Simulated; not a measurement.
## One crystal, many levels of theory: GaS/GaS (GaSe type bilayer)

What gap does each level of theory give for GaS/GaS (GaSe type bilayer), and in what time?

Calculated with an electronic-structure code; density functionals, hybrids and G0W0, plane waves, PAW.

Most raw output is cut from this account.

**1. The structure**

The cell holds 8 atoms: 4 Ga and 4 S. Its edges and angles: a = 3.593 Å, b = 3.593 Å, c = 47.900 Å, α = 90.0°, β = 90.0°, γ = 120.0°. Regions: layer 1 (GaS), 4 atoms (2 Ga and 2 S); layer 2 (GaS), 4 atoms (2 Ga and 2 S). Vacuum lies along c.

Coordinates:

```cif
data_structure
_symmetry_space_group_name_H-M 'P 1'
_symmetry_Int_Tables_number 1
_cell_length_a 3.5934
_cell_length_b 3.5934
_cell_length_c 47.9000
_cell_angle_alpha 90.000
_cell_angle_beta 90.000
_cell_angle_gamma 120.000
_cell_volume 535.66
loop_
_atom_site_label
_atom_site_type_symbol
_atom_site_fract_x
_atom_site_fract_y
_atom_site_fract_z
_atom_site_occupancy
Ga1 Ga 0.33333 0.66667 0.44524 1
Ga2 Ga 0.33333 0.66667 0.39411 1
S3 S 0.66667 0.33333 0.46794 1
S4 S 0.66667 0.33333 0.37132 1
Ga5 Ga 0.00000 0.00000 0.60589 1
Ga6 Ga 0.00000 0.00000 0.55476 1
S7 S 0.33333 0.66667 0.62868 1
S8 S 0.33333 0.66667 0.53207 1
```

The structure was relaxed with PBE-D3(BJ). The runs that relaxed it are not among those shown. The Coulomb interaction is cut off across the vacuum.

The logs state that the PAW files were generated under PBE.

**2. PBE on the 6×6×1 mesh**

Levels along a band path and on the mesh show where this functional puts the band edges.

This step: DFT, PBE, plane waves, PAW; PAW set soft_1.

Contents of input.yaml:

```yaml
crystal:
  lattice:
    - [3.5934401133, 0.0, 0.0]
    - [-1.7967200567, 3.1120104251, 0.0]
    - [0.0, 0.0, 47.9]
  atoms:
    - { symbol: Ga, position: [0.3333333333, 0.6666666667, 0.4452408482] }
    - { symbol: Ga, position: [0.3333333333, 0.6666666667, 0.3941073508] }
    - { symbol: S, position: [0.6666666667, 0.3333333333, 0.4679390523] }
    - { symbol: S, position: [0.6666666667, 0.3333333333, 0.3713227471] }
    - { symbol: Ga, position: [0.0, 0.0, 0.6058921626] }
    - { symbol: Ga, position: [0.0, 0.0, 0.5547562078] }
    - { symbol: S, position: [0.3333333333, 0.6666666667, 0.6286772529] }
    - { symbol: S, position: [0.3333333333, 0.6666666667, 0.5320696452] }
  periodic: [true, true, false]
kpoints:
  mp_grid: { grid: [6, 6, 1] }
  band_path:
    path:
      - [0, 0, 0]
      - [0.5, 0, 0]
      - [0.3333333333333, 0.3333333333333, 0]
      - [0, 0, 0]
    npoints: 10
hamiltonian:
  xc: pbe
  pseudopotentials: { kind: paw, paw: { folder: soft_1 } }
scf:
  occupations: { method: fermi_dirac, width: 0.02 }
  n_extra_bands: 6
output:
  eigenvalues: true
  write_density: true
  write_potential: true
  elf: true
  volumetric_format: npy
```

Command:

```
$ dft run input.yaml --threads 4 --pin off --max-ram 17510MiB --backend cpu --events-out ev --progress --plain --runs-dir out
```

It took 29 s on 4 threads of Arm Neoverse N1, shared host; peak memory 1.1 GiB; 1.9 min of CPU time.

This step gave:

```yaml
filled_bands: 38
gap: 2.074 eV
valence_top_at: k = (0.100, 0.000, 0.000)
conduction_bottom_at: M
least_direct_gap: 2.172 eV
cell_height: 47.9 Å
thickness_between_outer_atoms: 12.33 Å
ionisation_potential_top_face: 5.938 eV
electron_affinity_top_face: 3.864 eV
```

Over mesh and path the gap is 2.074 eV, from k = (0.100, 0.000, 0.000) to k = (0.500, 0.000, 0.000). The least direct gap found is 2.172 eV, at k = Γ. On the 6×6×1 mesh alone the same run gives 2.102 eV, so that mesh misses an edge of PBE: 2.102 − 2.074 = +0.028 eV. The program's warnings for this run: xc potential rough in thin density.

**3. PBE+SOC on the 6×6×1 mesh**

This run has two-component orbitals with spin-orbit coupling.

This step: DFT, PBE with spin-orbit coupling, plane waves, PAW; PAW set soft_1.

input.yaml, the sections that differ from step 2:

```yaml
kpoints:
  mp_grid: { grid: [6, 6, 1] }
  band_path:
    path:
      - [0.0, 0.0, 0.0]
      - [0.5, 0.0, 0.0]
      - [0.3333333333, 0.3333333333, 0.0]
      - [0.1, 0.0, 0.0]
    npoints: 1
hamiltonian:
  xc: pbe
  pseudopotentials: { kind: paw_fr, paw: { folder: soft_1 } }
scf:
  occupations: { method: fixed }
  n_extra_bands: 12
magnetization:
  noncollinear: true
  spin_orbit: true
# crystal, output: as in step 2
```

Run time: 2 min. Hardware: 4 threads; peak memory 3.4 GiB.

Numbers from this step:

```
gap                             : 2.072 eV
valence top at                  : k = (0.100, 0.000, 0.000)
conduction bottom at            : M
least direct gap                : 2.170 eV
cell height                     : 47.9 Å
thickness between outer atoms   : 12.33 Å
ionisation potential (top face) : 5.936 eV
electron affinity (top face)    : 3.864 eV
```

Over mesh and listed points the gap is 2.072 eV, from k = (0.100, 0.000, 0.000) to k = (0.500, 0.000, 0.000). The least direct gap found is 2.170 eV, at k = Γ. On the 6×6×1 mesh alone the same run gives 2.100 eV, so that mesh misses an edge of PBE+SOC: 2.100 − 2.072 = +0.028 eV. PBE+SOC against PBE: 2.072 − 2.074 = −0.002 eV, with the same mesh, set of files (read in its fully relativistic form for the spin-orbit run) and cutoff, and both edges at the same k points. The spin-orbit run sees mesh and listed points alone, so its gap is an upper bound: the coupling can move an edge off these points, the more so as this crystal has no centre of inversion, and the change over the zone, its sign included where it is small, is not known. The program's warnings for this run: xc potential rough in thin density.

**4. HSE06 on the 6×6×1 mesh**

HSE06 mixes in a quarter of exact exchange at short range.

This step: DFT, HSE06, plane waves, PAW; PAW set soft_1.

input.yaml: that of step 3 with these lines changed.

```diff
@@ -25,10 +25,7 @@
 hamiltonian:
-  xc: pbe
-  pseudopotentials: { kind: paw_fr, paw: { folder: soft_1 } }
+  xc: hse06
+  pseudopotentials: { kind: paw, paw: { folder: soft_1 } }
 scf:
   occupations: { method: fixed }
-  n_extra_bands: 12
-magnetization:
-  noncollinear: true
-  spin_orbit: true
+  n_extra_bands: 6
 output:
```

Elapsed: 7.4 min, on 4 threads; peak memory 9.1 GiB; 28 min of CPU time.

Numbers from this step:

```yaml
gap: 2.814 eV
valence_top_at: k = (0.100, 0.000, 0.000)
conduction_bottom_at: M
least_direct_gap: 3.161 eV
ionisation_potential_top_face: 6.515 eV
electron_affinity_top_face: 3.701 eV
exact_exchange_fraction: 0.25
```

Over mesh and listed points the gap is 2.814 eV, from k = (0.100, 0.000, 0.000) to k = (0.500, 0.000, 0.000). The least direct gap found is 3.161 eV, at k = Γ. On the 6×6×1 mesh alone the same run gives 2.828 eV, so that mesh misses an edge of HSE06: 2.828 − 2.814 = +0.014 eV. HSE06 against PBE: 2.814 − 2.074 = +0.740 eV, with the same mesh, files and cutoff, and both edges at the same k points. The program's warnings for this run: xc potential rough in thin density.

**5. G0W0@PBE, 6×6×1 mesh, 496 empty bands, screening to 55 eV, PAW set soft_1 files**

G0W0 replaces the xc potential by a self-energy built once from the orbitals of the start. Levels are corrected in the window of bands that the input names, at points of the mesh.

This step: G0W0 on PBE, plane waves, PAW; PAW set soft_1.

input.yaml: that of step 4 with these lines changed.

```diff
@@ -17,11 +17,4 @@
   mp_grid: { grid: [6, 6, 1] }
-  band_path:
-    path:
-      - [0.0, 0.0, 0.0]
-      - [0.5, 0.0, 0.0]
-      - [0.3333333333, 0.3333333333, 0.0]
-      - [0.1, 0.0, 0.0]
-    npoints: 1
 hamiltonian:
-  xc: hse06
+  xc: pbe
   pseudopotentials: { kind: paw, paw: { folder: soft_1 } }
@@ -29,8 +22,8 @@
   occupations: { method: fixed }
-  n_extra_bands: 6
-output:
-  eigenvalues: true
-  write_density: true
-  write_potential: true
-  elf: true
-  volumetric_format: npy
+  convergence: { dr2_threshold: 1.0e-10 }
+gw:
+  n_empty_bands: 496
+  ecut_chi: 55.0
+  qp_bands: [v2, c2]
+  qp_kpoints: band_edges
+  screening: { model: contour_deformation }
```

It took 19 min on 4 threads; peak memory 6.9 GiB; 73 min of CPU time.

Numbers from this step:

- bands summed: 534
- plane waves in the screening matrix: 489
- G0W0 gap over the corrected points: 3.065 eV
- k of the valence top: 0, 0, 0
- k of the conduction bottom: 0, -0.5, 0
- starting gap on the mesh: 2.102 eV
- Z at the valence top: 0.7656
- Z at the conduction bottom: 0.7900
- least direct G0W0 gap over the corrected points: 3.488 eV

Over 6 of 7 irreducible mesh points the G0W0 gap is 3.065 eV, from k = Γ to k = (0.000, -0.500, 0.000). The PBE gap of this run on the mesh is 2.102 eV. The two states that bound the G0W0 gap lie that far apart at the start, so the correction of the gap is 3.065 − 2.102 = +0.963 eV.

**6. All levels together**

Each gap is the least one over the points named; times are wall times on shared hosts, not benchmarks. A G0W0 time includes the run's own self-consistent start. Runs with listed points see these and the mesh alone, so an edge that moves elsewhere is missed. Rows marked * are further runs, not shown as steps, whose inputs differ from the G0W0 step on the same start in the columns given; solver thresholds can differ too. Symmetry makes (0.500, 0.000, 0.000) and (0.000, -0.500, 0.000) one point.

```tsv
level	mesh	files, cutoff	bands summed, screening	points	gap (eV)	valence top	conduction bottom	least direct gap (eV)	time
PBE	6×6×1	soft_1 PAW, 420 eV	-	mesh and path	2.074	(0.100, 0.000, 0.000)	(0.500, 0.000, 0.000)	2.172	29 s
PBE+SOC	6×6×1	soft_1 PAW, 420 eV	-	mesh and listed points	2.072	(0.100, 0.000, 0.000)	(0.500, 0.000, 0.000)	2.170	2 min
HSE06	6×6×1	soft_1 PAW, 420 eV	-	mesh and listed points	2.814	(0.100, 0.000, 0.000)	(0.500, 0.000, 0.000)	3.161	7.4 min
G0W0@PBE*	6×6×1	soft_1 PAW, 420 eV	237, 30 eV	all 7 irreducible mesh points	2.985	Γ	(0.000, -0.500, 0.000)	3.460	4.3 min
G0W0@PBE	6×6×1	soft_1 PAW, 420 eV	534, 55 eV	6 of 7 irreducible mesh points	3.065	Γ	(0.000, -0.500, 0.000)	3.488	19 min
```

**7. Summary of results**

```yaml
pbe_over_mesh_and_path: 2.074 eV
pbe_soc_over_mesh_and_listed_points: 2.072 eV
hse06_over_mesh_and_listed_points: 2.814 eV
g0w0_pbe_534_bands_6x6x1_over_6_of_7_irreducible_mesh_points: 3.065 eV
known_limits: finite bands, screening cutoff and k mesh; no spin-orbit coupling in G0W0; d shells not analysed; screening cutoff under 40 eV in some runs
```

The rows run from 2.072 eV (PBE+SOC) to 3.065 eV (G0W0@PBE (534 bands, 6×6×1)). They differ in bands and screening cutoff of G0W0 and the points over which the gap was sought as well as in level, so only pairs that share these are like for like. PBE+SOC against PBE: 2.072 − 2.074 = −0.002 eV, with the same mesh, set of files (read in its fully relativistic form for the spin-orbit run) and cutoff, and both edges at the same k points. The spin-orbit run sees mesh and listed points alone, so its gap is an upper bound: the coupling can move an edge off these points, the more so as this crystal has no centre of inversion, and the change over the zone, its sign included where it is small, is not known. HSE06 against PBE: 2.814 − 2.074 = +0.740 eV, with the same mesh, files and cutoff, and both edges at the same k points. G0W0@PBE (534 bands, 6×6×1) moves the gap of its own start on the mesh by 3.065 − 2.102 = +0.963 eV, between the same two levels. Over mesh and path, PBE puts the valence top at k = (0.100, 0.000, 0.000), where no G0W0 correction was computed. The G0W0 gap over the whole zone is therefore not known from this run; at its settings it can only be equal to or under the 3.065 eV found, and no correction is carried over from another point. For the start itself the gap is 2.074 eV over mesh and path and 2.102 eV on the mesh of the G0W0 run. What spin-orbit coupling does to the G0W0 levels was not computed, so no sum with the G0W0 gap is formed. For G0W0@PBE: from 237 bands and 30 eV to 534 bands and 55 eV the gap moves by 3.065 − 2.985 = +0.080 eV; bands and screening cutoff rise together, so their parts are not told apart. Two runs can't test a law of convergence, so the limit is not known. The G0W0 runs are scalar-relativistic. One-shot GW is known to converge slowly in bands for compounds with shallow d shells. The cell holds Ga; the filling of the d shell and its place against the gap were not analysed here. No pair of G0W0 runs that differ in the mesh alone is shown (6×6×1 is a supercell whose nearest images lie 22 Å apart), so the error from the mesh is not known here. G0W0 is shown with one set of atomic data (soft_1 PAW), so the error from the files is not known here. A screening cutoff under 40 eV is crude: G0W0@PBE with 237 bands at 30 eV.

[Paths, hosts, dates, memory and timing lines, banners, echoed tables and standing remarks are left out of the program output.]

[Logs are printed without paths, hosts, clocks, repeated set-up lines and the standing remarks that a program may print on its own settings, such as how far it seeks lower states.]

[Runs of the session that timed out or met a known fault of the program may be left out.]

[Cells called generated may have been cut or substituted from an entry of the Crystallography Open Database or the Materials Project.]

[Hosts, paths, dates, database ids (printed as entryN), source tags and the programs' standing remarks are cut or masked in the printed files.]
